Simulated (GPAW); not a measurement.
# 1 ML Ni on Ir(111), fcc site, 3 substrate layers: parallel, opposed and spinless runs

Wanted: the moments of 1 ML Ni on Ir(111), fcc site, 3 substrate layers and the energy of each order that was tried.

Method: PBE; plane waves with GPAW's PAW setups, scalar-relativistic, in GPAW 26.7.0.

## Step 1: Starting point

The cell holds 4 atoms: 3 Ir and 1 Ni. Cell: a = 2.709 Å, b = 2.709 Å, c = 20.494 Å, α = 90.0°, β = 90.0°, γ = 120.0°. pseudomorphic film on the substrate's lattice, hard-sphere layer spacings, unrelaxed, 14 A of vacuum. Vacuum lies along c.

## Step 2: Order 1, typed as ferro +

The parallel start comes first: it fits the smallest cell, keeps the most symmetry and shows whether parallel moments form.

order1.py reads:

```python
import json
import numpy as np
from ase import Atoms
from ase.parallel import paropen, parprint
from gpaw import GPAW

atoms = Atoms(['Ir', 'Ir', 'Ir', 'Ni'],
    cell=[[2.709068, 0.0, 0.0],
         [-1.354534, 2.346121, 0.0],
         [0.0, 0.0, 20.493975]],
    scaled_positions=[[0.0, 0.0, 0.341564],
         [0.666667, 0.333333, 0.449495],
         [0.333333, 0.666667, 0.557427],
         [0.0, 0.0, 0.658436]],
    pbc=True,
    magmoms=[0.0, 0.0, 0.0, 1.0])
atoms.calc = GPAW(mode={'name': 'pw', 'ecut': 500},
    xc='PBE',
    kpts={'size': (14, 14, 1), 'gamma': True},
    occupations={'name': 'fermi-dirac', 'width': 0.05},
    convergence={'density': 1e-05, 'energy': 1e-05},
    maxiter=250,
    symmetry={'tolerance': 1e-4},
    txt='order1.txt')
e = atoms.get_potential_energy(force_consistent=True)
res = {'free_energy': e, 'energy_sigma0': atoms.get_potential_energy(), 'fermi_energy': atoms.calc.get_fermi_level()}
res['moments'] = atoms.get_magnetic_moments().tolist()
res['total'] = atoms.get_magnetic_moment()
parprint('site moments (muB):', np.round(res['moments'], 3))
parprint(f"total moment: {res['total']:.3f} muB")
parprint(f'free energy: {e:.6f} eV')
atoms.calc.write('order1.gpw')
with paropen('results.json', 'w') as f:
    json.dump(res, f)
```

On the command line:

```
$ OMP_NUM_THREADS=1 mpirun -n 4 gpaw python order1.py > order1.log
```

Numbers of over 12 decimals in the logs are rounded to 6 here.

The log of the run:

```text
site moments (muB): [-0.024  0.003  0.092  0.585]
total moment: 0.628 muB
free energy: -33.615940 eV

--- order1.txt ---
Input parameters:
  mode=PW(ecut=500),
  convergence={'density': 1e-05, 'energy': 1e-05},
  kpts=MonkhorstPack(size=(14, 14, 1), gamma=True),
  maxiter=250,
  occupations=Occupations(name='fermi-dirac', width=0.05),
  symmetry=Symmetry(tolerance=0.0001),
  xc=XC(name='PBE')

Diagonalizing LCAO Hamiltonian
Converting LCAO to pw mode

       Ni

        Ir

           Ir

       Ir

Atoms  # Å, Bohr magnetons
|   | symbol |         x |        y |         z |    initial magnetic moments |
|---|--------|-----------|----------|-----------|-----------------------------|
| 0 |     Ir |  0.000000 | 0.000000 |  7.000004 | ( 0.0000,  0.0000,  0.0000) |
| 1 |     Ir |  1.354535 | 0.782040 |  9.211939 | ( 0.0000,  0.0000,  0.0000) |
| 2 |     Ir | -0.000001 | 1.564081 | 11.423895 | ( 0.0000,  0.0000,  0.0000) |
| 3 |     Ni |  0.000000 | 0.000000 | 13.493971 | ( 0.0000,  0.0000,  1.0000) |

Unit cell  # Å
| periodic |         x |        y |         z |   lengths |     angles |
|----------|-----------|----------|-----------|-----------|------------|
|      yes |  2.709068 | 0.000000 |  0.000000 |  2.709068 |  90.000000 |
|      yes | -1.354534 | 2.346121 |  0.000000 |  2.709067 |  90.000000 |
|      yes |  0.000000 | 0.000000 | 20.493975 | 20.493975 | 120.000007 |

Number of symmetries: 6

BZ-sampling:
  Number of BZ points: 196
  Number of IBZ points: 24

  Monkhorst-Pack size: [14, 14, 1]
  Monkhorst-Pack shift: [0.035714, 0.035714, 0.0]

K-points  # in reciprocal-cell coordinates
|     |                                coordinates |     weight |
|-----|--------------------------------------------|------------|
|   0 | (  0.00000000,   0.00000000,   0.00000000) | 0.00510204 |
|   1 | (  0.07142857,   0.00000000,   0.00000000) | 0.03061224 |
|   2 | (  0.14285714,  -0.07142857,   0.00000000) | 0.03061224 |
|   3 | (  0.14285714,   0.00000000,   0.00000000) | 0.03061224 |
|   4 | (  0.21428571,  -0.07142857,   0.00000000) | 0.06122449 |
|   5 | (  0.21428571,   0.00000000,   0.00000000) | 0.03061224 |
|   6 | (  0.28571429,  -0.14285714,   0.00000000) | 0.03061224 |
|   7 | (  0.28571429,  -0.07142857,   0.00000000) | 0.06122449 |
|   8 | (  0.28571429,   0.00000000,   0.00000000) | 0.03061224 |
|   9 | (  0.35714286,  -0.14285714,   0.00000000) | 0.06122449 |
| ... |                                            |            |
|  23 | (  0.50000000,   0.50000000,   0.00000000) | 0.01530612 |

Plane wave coefficients: 3359
Cutoff: 500.0 eV

Spin-components: 2 (collinear spins)
Bands:           42
Projectors:      24
Spin-degeneracy: 1
Datatype:        complex128

Parallelization:
  kpt:    4
  domain: 1
  band:   1

Density:
  Valence electrons: 61.0
  Components: 2
  Grid points: [ 14  14 108]
  Charge: 0.0  # |e|

Potential:
  Grid points: [ 14  14 108]

species:
  Ir:
    name:    Iridium
    Z:       77.0
    valence: 15
    core:    62
    charge:  0.0  # [|e|]
    compensation charges:
      type: gauss
      rc: 0.40  # [Å]
      lmax: 2
    cutoffs:
      filter: 2.40  # [Å]
      core: 2.36  # [Å]
    projectors
    | kind |    occ | energy [eV] | rcut [Å] |
    |------|--------|-------------|----------|
    |   6s |  2.000 |      -6.307 |    1.296 |
    |   5p |  6.000 |     -54.741 |    1.328 |
    |   6p |  0.000 |      -1.224 |    1.328 |
    |   5d |  7.000 |      -7.169 |    1.286 |
    |    s |        |      20.905 |    1.296 |
    |    d |        |      20.043 |    1.286 |

    Using partial waves for Ir as LCAO basis

  Ni:
    name:    Nickel
    Z:       28.0
    valence: 16
    core:    12
    charge:  0.0  # [|e|]
    compensation charges:
      type: gauss
      rc: 0.36  # [Å]
      lmax: 2
    cutoffs:
      filter: 2.14  # [Å]
      core: 1.98  # [Å]
    projectors
    | kind |    occ | energy [eV] | rcut [Å] |
    |------|--------|-------------|----------|
    |   4s |  2.000 |      -5.642 |    1.164 |
    |   3p |  6.000 |     -71.394 |    1.207 |
    |   4p |  0.000 |      -1.226 |    1.207 |
    |   3d |  8.000 |      -8.875 |    1.138 |
    |    s |        |      21.570 |    1.164 |
    |    d |        |      18.337 |    1.138 |

    Using partial waves for Ni as LCAO basis

Reference energy: -1494822.546454  # eV

eigensolver:
  PPCG
  Converge bands: occupied
  niter=2

density mixing:
  MSR1-Mixer
  Pratt-step length: 0.05
  Maximum mixing coefficient: 0.75
  Old densities: 10
  SVD Regularization: 0.005
  Good broyden scale: 1.0
  Trust region scale: 1.0
  Backstep threshold: 4.0
  History deletion threshold: 6.0
  Fourier metric: weight=20.0, sigma=0.015

occupation numbers:
  Fermi-Dirac:
    width: 0.0500  # eV

poisson solver:
  ecut: 4000.0  # eV

xc functional:
  name: PBE with 2 nearest neighbor stencil

convergence criteria:
- Maximum integral of absolute [dens]ity change: 1e-05 electrons / valence electron
- Maximum [total energy] change in last 3 cyles: 1e-05 eV / valence electron
- Maximum integral of absolute [eigenst]ate change: 4e-08 eV^2 / valence electron
maximum number of iterations: 250

SCF iterations
|iter     |      energy | eigst |  dens |  magmom |
|---------|-------------|-------|-------|---------|
|iter:   1|       0s |  -36.070229 | +0.31 |       |  +1.0005|
|iter:   2|       3s |  -42.398403 | -0.95 | -1.09 |  +0.9580|
|iter:   3|       6s |  -34.417032 | -1.55 | -0.81 |  +0.9757|
|iter:   4|       9s |  -33.953105 | -2.51 | -1.18 |  +0.9550|
|iter:   5|      12s |  -35.119223 | -1.62 | -1.29 |  +0.8775|
|iter:   6|      15s |  -33.617957 | -1.99 | -1.06 |  +0.9054|
|iter:   7|      18s |  -33.727617 | -1.98 | -1.56 |  +0.8469|
|iter:   8|      21s |  -33.555629 | -2.98 | -1.46 |  +0.8487|
|iter:   9|      23s |  -33.537443 | -2.73 | -1.73 |  +0.8278|
|iter:  10|      26s |  -33.592087 | -2.99 | -1.89 |  +0.7963|
|iter:  11|      29s |  -33.588015 | -3.30 | -1.75 |  +0.7447|
|iter:  12|      32s |  -33.589257 | -3.16 | -1.98 |  +0.6913|
|iter:  13|      35s |  -33.594125 | -3.58 | -2.43 |  +0.6562|
|iter:  14|      38s |  -33.593639 | -4.17 | -2.59 |  +0.6465|
|iter:  15|      41s |  -33.593877c| -4.77 | -3.00 |  +0.6395|
|iter:  16|      43s |  -33.594116c| -5.12 | -3.22 |  +0.6345|
|iter:  17|      46s |  -33.594176c| -5.39 | -3.38 |  +0.6314|
|iter:  18|      49s |  -33.594189c| -5.80 | -3.21 |  +0.6300|
|iter:  19|      52s |  -33.594196c| -6.19 | -3.66 |  +0.6291|
|iter:  20|      55s |  -33.594170c| -6.44 | -3.77 |  +0.6291|
|iter:  21|      58s |  -33.594181c| -6.80 | -3.64 |  +0.6288|
|iter:  22|      60s |  -33.594183c| -7.51c| -4.31 |  +0.6284|
|iter:  23|      63s |  -33.594181c| -7.83c| -4.33 |  +0.6283|
|iter:  24|      66s |  -33.594182c| -7.91c| -4.79 |  +0.6282|
|iter:  25|      67s |  -33.594181c| -7.56c| -4.56 |  +0.6281|
|iter:  26|      69s |  -33.594181c| -7.83c| -5.00c|  +0.6280|

Converged in 26 steps
Energy contributions relative to reference atoms: (reference = -1494822.546454)

Energy contributions:
  Kinetic:          11.148158
  Coulomb:          -9.860773
  Zero:             -0.543695
  External:          0.000000
  Xc:              -34.316113
  Entropy:          -0.043518
  Spinorbit:         0.000000
  ----------------------------
  Free energy:     -33.615940
  Extrapolated:    -33.594181

dipole moment: (-7.644929, -13.256565, 0.034533)  # |e|*Ang

Total magnetic moment: (0.000000, 0.000000, 0.627973)

Local magnetic moments
|        x |        y |         z |
|----------|----------|-----------|
| 0.000000 | 0.000000 | -0.023938 |  # Ir   0
| 0.000000 | 0.000000 |  0.002564 |  # Ir   1
| 0.000000 | 0.000000 |  0.091733 |  # Ir   2
| 0.000000 | 0.000000 |  0.584905 |  # Ni   3

Fermi level: 2.501
Eigenvalues  # (at kpt = [0.000, 0.000, 0.000])
| band index |      eig [eV] | occ [0-1] |      eig [eV] | occ [0-1] |
|------------|---------------|-----------|---------------|-----------|
|          0 |       -61.089 |     1.000 |       -60.418 |     1.000 |
|        ... |               |           |               |           |
|         26 |         0.543 |     1.000 |         0.994 |     1.000 |
|         27 |         1.419 |     1.000 |         1.550 |     1.000 |
|         28 |         1.419 |     1.000 |         1.550 |     1.000 |
|         29 |         1.469 |     1.000 |         1.837 |     1.000 |
|         30 |         1.469 |     1.000 |         1.837 |     1.000 |
|         31 |         1.942 |     1.000 |         2.004 |     1.000 |
|         32 |         2.254 |     0.993 |         2.431 |     0.803 |
|         33 |         2.254 |     0.993 |         2.431 |     0.803 |
|         34 |         2.906 |     0.000 |         2.927 |     0.000 |
|         35 |         3.180 |     0.000 |         3.230 |     0.000 |
|         36 |         3.180 |     0.000 |         3.230 |     0.000 |
|         37 |         7.361 |     0.000 |         7.367 |     0.000 |
|         38 |         7.707 |     0.000 |         7.712 |     0.000 |
|         39 |         9.124 |     0.000 |         9.135 |     0.000 |
|         40 |        10.370 |     0.000 |        10.392 |     0.000 |
|         41 |        12.662 |     0.000 |        12.690 |     0.000 |

No gap
No difference between direct/indirect transitions
```

It took 75 s on 4 MPI ranks of Arm Neoverse V1, shared host; peak memory 1.1 GiB.

Spin moment in the augmentation sphere by atom:

```tsv
atom	spin moment in the augmentation sphere (μB)
Ir1	-0.024
Ir2	0.003
Ir3	0.092
Ni4	0.585
```

Numbers from this step:

- magnetization: 0.6280 μB
- final state: ferromagnetic

After 26 cycles the largest moment stands at 0.585 μB.

## Step 3: Run 2 (antiferro q=(0,1/2,0) +-)

An opposed order shows whether the pairs that it reverses prefer unlike signs.

The cell is doubled to 8 atoms to hold this order. Its mesh is chosen so that both cells sample the same points.

order2.py reads:

```python
import json
import numpy as np
from ase import Atoms
from ase.parallel import paropen, parprint
from gpaw import GPAW

atoms = Atoms(['Ir', 'Ir', 'Ir', 'Ir', 'Ir', 'Ir', 'Ni', 'Ni'],
    cell=[[2.709068, 0.0, 0.0],
         [-2.709068, 4.692242, 0.0],
         [0.0, 0.0, 20.493975]],
    scaled_positions=[[0.0, 0.0, 0.341564],
         [0.0, 0.5, 0.341564],
         [0.666667, 0.1666665, 0.449495],
         [0.666667, 0.6666665, 0.449495],
         [0.333333, 0.3333335, 0.557427],
         [0.333333, 0.8333335, 0.557427],
         [0.0, 0.0, 0.658436],
         [0.0, 0.5, 0.658436]],
    pbc=True,
    magmoms=[0.0, 0.0, 0.0, 0.0, 0.0, 0.0, 1.0, -1.0])
atoms.calc = GPAW(mode={'name': 'pw', 'ecut': 500},
    xc='PBE',
    kpts={'size': (14, 7, 1), 'gamma': True},
    occupations={'name': 'fermi-dirac', 'width': 0.05},
    convergence={'density': 1e-05, 'energy': 1e-05},
    maxiter=250,
    symmetry={'tolerance': 1e-4},
    txt='order2.txt')
e = atoms.get_potential_energy(force_consistent=True)
res = {'free_energy': e, 'energy_sigma0': atoms.get_potential_energy(), 'fermi_energy': atoms.calc.get_fermi_level()}
res['moments'] = atoms.get_magnetic_moments().tolist()
res['total'] = atoms.get_magnetic_moment()
parprint('site moments (muB):', np.round(res['moments'], 3))
parprint(f"total moment: {res['total']:.3f} muB")
parprint(f'free energy: {e:.6f} eV')
atoms.calc.write('order2.gpw')
with paropen('results.json', 'w') as f:
    json.dump(res, f)
```

On the command line:

```
$ OMP_NUM_THREADS=1 mpirun -n 4 gpaw python order2.py > order2.log
```

The log of the run:

```text
Input parameters:
  mode=PW(ecut=500),
  convergence={'density': 1e-05, 'energy': 1e-05},
  kpts=MonkhorstPack(size=(14, 7, 1), gamma=True),
  maxiter=250,
  occupations=Occupations(name='fermi-dirac', width=0.05),
  symmetry=Symmetry(tolerance=0.0001),
  xc=XC(name='PBE')

Diagonalizing LCAO Hamiltonian
Converting LCAO to pw mode

         Ni
          Ni

           Ir

            Ir
              Ir

         Ir
          Ir

Atoms  # Å, Bohr magnetons
|   | symbol |         x |        y |         z |    initial magnetic moments |
|---|--------|-----------|----------|-----------|-----------------------------|
| 0 |     Ir |  0.000000 | 0.000000 |  7.000004 | ( 0.0000,  0.0000,  0.0000) |
| 1 |     Ir | -1.354534 | 2.346121 |  7.000004 | ( 0.0000,  0.0000,  0.0000) |
| 2 |     Ir |  1.354535 | 0.782040 |  9.211939 | ( 0.0000,  0.0000,  0.0000) |
| 3 |     Ir |  0.000001 | 3.128161 |  9.211939 | ( 0.0000,  0.0000,  0.0000) |
| 4 |     Ir | -0.000001 | 1.564081 | 11.423895 | ( 0.0000,  0.0000,  0.0000) |
| 5 |     Ir | -1.354535 | 3.910202 | 11.423895 | ( 0.0000,  0.0000,  0.0000) |
| 6 |     Ni |  0.000000 | 0.000000 | 13.493971 | ( 0.0000,  0.0000,  1.0000) |
| 7 |     Ni | -1.354534 | 2.346121 | 13.493971 | ( 0.0000,  0.0000, -1.0000) |

Number of symmetries: 1

BZ-sampling:
  Number of BZ points: 98
  Number of IBZ points: 50

  Monkhorst-Pack size: [14, 7, 1]
  Monkhorst-Pack shift: [0.035714, 0.0, 0.0]

Plane wave coefficients: 6676
Cutoff: 500.0 eV

Spin-components: 2 (collinear spins)
Bands:           78
Projectors:      48
Spin-degeneracy: 1
Datatype:        complex128

Parallelization:
  kpt:    4
  domain: 1
  band:   1

Density:
  Valence electrons: 122.0
  Components: 2
  Grid points: [ 14  28 108]
  Charge: 0.0  # |e|

Potential:
  Grid points: [ 14  28 108]

[... setups left out ...]
Reference energy: -2989645.092908  # eV

convergence criteria:
- Maximum integral of absolute [dens]ity change: 1e-05 electrons / valence electron
- Maximum [total energy] change in last 3 cyles: 1e-05 eV / valence electron
- Maximum integral of absolute [eigenst]ate change: 4e-08 eV^2 / valence electron
maximum number of iterations: 250

SCF iterations
|iter     |      energy | eigst |  dens |  magmom |
|---------|-------------|-------|-------|---------|
|iter:   1|       0s |  -72.103016 | +0.49 |       |  -0.0000|
|iter:   2|      27s |  -84.927273 | -0.56 | -1.10 |  +0.0000|
|iter:   3|      54s |  -68.838113 | -0.96 | -0.80 |  +0.0000|
|iter:   4|      81s |  -67.905655 | -1.95 | -1.19 |  -0.0000|
|iter:   5|     107s |  -71.900939 | -1.00 | -1.28 |  -0.0000|
|iter:   6|     134s |  -67.193521 | -1.35 | -0.95 |  -0.0000|
|iter:   7|     160s |  -67.814894 | -1.45 | -1.46 |  +0.0000|
|iter:   8|     187s |  -67.014458 | -2.32 | -1.33 |  -0.0000|
|iter:   9|     213s |  -67.005598 | -2.36 | -1.73 |  +0.0000|
|iter:  10|     239s |  -67.075723 | -2.60 | -1.85 |  -0.0000|
[... 142 iterations left out ...]
|iter: 153|    3643s |  -67.152716c| -8.36c| -4.64 |  -0.0072|
|iter: 154|    3668s |  -67.152717c| -8.16c| -4.65 |  -0.0095|
|iter: 155|    3693s |  -67.152717c| -8.23c| -4.56 |  -0.0075|
|iter: 156|    3704s |  -67.152716c| -8.60c| -4.66 |  -0.0078|
|iter: 157|    3729s |  -67.152721c| -7.83c| -4.63 |  -0.0048|
|iter: 158|    3754s |  -67.152718c| -7.69c| -4.60 |  -0.0083|
|iter: 159|    3765s |  -67.152718c| -7.94c| -4.53 |  -0.0090|
|iter: 160|    3779s |  -67.152717c| -7.53c| -4.60 |  -0.0079|
|iter: 161|    3791s |  -67.152717c| -8.73c| -4.64 |  -0.0077|
|iter: 162|    3802s |  -67.152717c| -8.74c| -4.66 |  -0.0074|
```

Elapsed: 64 min, on 4 MPI ranks; peak memory 2.2 GiB.

The run was cut off at its time limit.

It was cut off while still iterating. More time helps where the residual falls; where it has stalled, the mixing must change.

## Step 4: Run 3 (no spin polarisation)

This run holds no moments, which gives a state to set the others against.

nospin.py reads:

```python
import json
import numpy as np
from ase import Atoms
from ase.parallel import paropen, parprint
from gpaw import GPAW

atoms = Atoms(['Ir', 'Ir', 'Ir', 'Ni'],
    cell=[[2.709068, 0.0, 0.0],
         [-1.354534, 2.346121, 0.0],
         [0.0, 0.0, 20.493975]],
    scaled_positions=[[0.0, 0.0, 0.341564],
         [0.666667, 0.333333, 0.449495],
         [0.333333, 0.666667, 0.557427],
         [0.0, 0.0, 0.658436]],
    pbc=True)
atoms.calc = GPAW(mode={'name': 'pw', 'ecut': 500},
    xc='PBE',
    kpts={'size': (14, 14, 1), 'gamma': True},
    occupations={'name': 'fermi-dirac', 'width': 0.05},
    convergence={'density': 1e-05, 'energy': 1e-05},
    maxiter=250,
    symmetry={'tolerance': 1e-4},
    txt='nospin.txt')
e = atoms.get_potential_energy(force_consistent=True)
res = {'free_energy': e, 'energy_sigma0': atoms.get_potential_energy(), 'fermi_energy': atoms.calc.get_fermi_level()}
parprint(f'free energy: {e:.6f} eV')
atoms.calc.write('nospin.gpw')
with paropen('results.json', 'w') as f:
    json.dump(res, f)
```

On the command line:

```
$ OMP_NUM_THREADS=1 mpirun -n 4 gpaw python nospin.py > nospin.log
```

The log of the run:

```text
free energy: -33.602159 eV

--- nospin.txt ---
Input parameters:
  mode=PW(ecut=500),
  convergence={'density': 1e-05, 'energy': 1e-05},
  kpts=MonkhorstPack(size=(14, 14, 1), gamma=True),
  maxiter=250,
  occupations=Occupations(name='fermi-dirac', width=0.05),
  symmetry=Symmetry(tolerance=0.0001),
  xc=XC(name='PBE')

Diagonalizing LCAO Hamiltonian
Converting LCAO to pw mode

       Ni

        Ir

           Ir

[...]
|          0 |       -60.625 |     2.000 |
|        ... |               |           |
|         26 |         0.843 |     2.000 |
|         27 |         1.483 |     2.000 |
|         28 |         1.483 |     2.000 |
|         29 |         1.712 |     2.000 |
[...]
|         37 |         7.385 |     0.000 |
|         38 |         7.708 |     0.000 |
|         39 |         9.139 |     0.000 |
|         40 |        10.388 |     0.000 |

No gap
No difference between direct/indirect transitions

[key lines of the parts left out:]
Free energy:     -33.602159
Converged in 21 steps
dipole moment: (-7.641249, -13.249836, 0.030662)  # |e|*Ang
Fermi level: 2.475
```

It took 31 s on 4 MPI ranks; peak memory 0.92 GiB.

This step gave:

```
final state : non-magnetic (no spin polarisation)
```

It lies 13.8 meV a seeded atom over the first start.

## Step 5: Energies of the orders

These are free energies at a smearing of 0.05 eV, so its entropy term is in the differences. They are divided by the number of seeded atoms, so that cells of unlike size compare. Wavevectors q in the names are fractions of the reciprocal vectors of the first run's cell.

Orders:

```tsv
start	final state	typed order kept	energy over the lowest (meV a seeded atom)	largest site moment (μB)	net moment (μB a primitive cell)	mesh matched	CPU time (s)
ferro +	ferromagnetic	yes	0	0.5849	0.628	yes	301
no spin polarisation	non-magnetic	-	13.78	0	0	yes	121.8
```

## Step 6: What came out

| Property | Result |
| --- | --- |
| lower run | with moments |
| largest site moment | 0.585 μB |
| next state | non-magnetic, 13.8 meV a seeded atom higher |
| energy gained by spin polarisation | 13.8 meV a seeded atom |

No opposed order could be compared. The parallel start holds moments up to 0.585 μB. Spin polarisation gains little. 1 start gave no converged result and is missing from the ranking; where cut off, the energy had nearly settled, +17.8 meV a seeded atom from the lowest. No antiferromagnetic order was obtained, so the session says nothing on how the moments order.

[Logs and program files are shortened in this print: banners, set-up blocks, solver, clock and traceback lines can be left out without a mark of their own.]

[Logs are printed without paths, hosts, clocks, repeated set-up lines and the standing remarks that a program may print on its own settings, such as how far it seeks lower states.]

[Hosts, paths, dates, database ids (printed as entryN), source tags and the programs' standing remarks are cut or masked in the printed files.]

[Where a cell is said to come from a database of computed structures, the database is the Materials Project.]
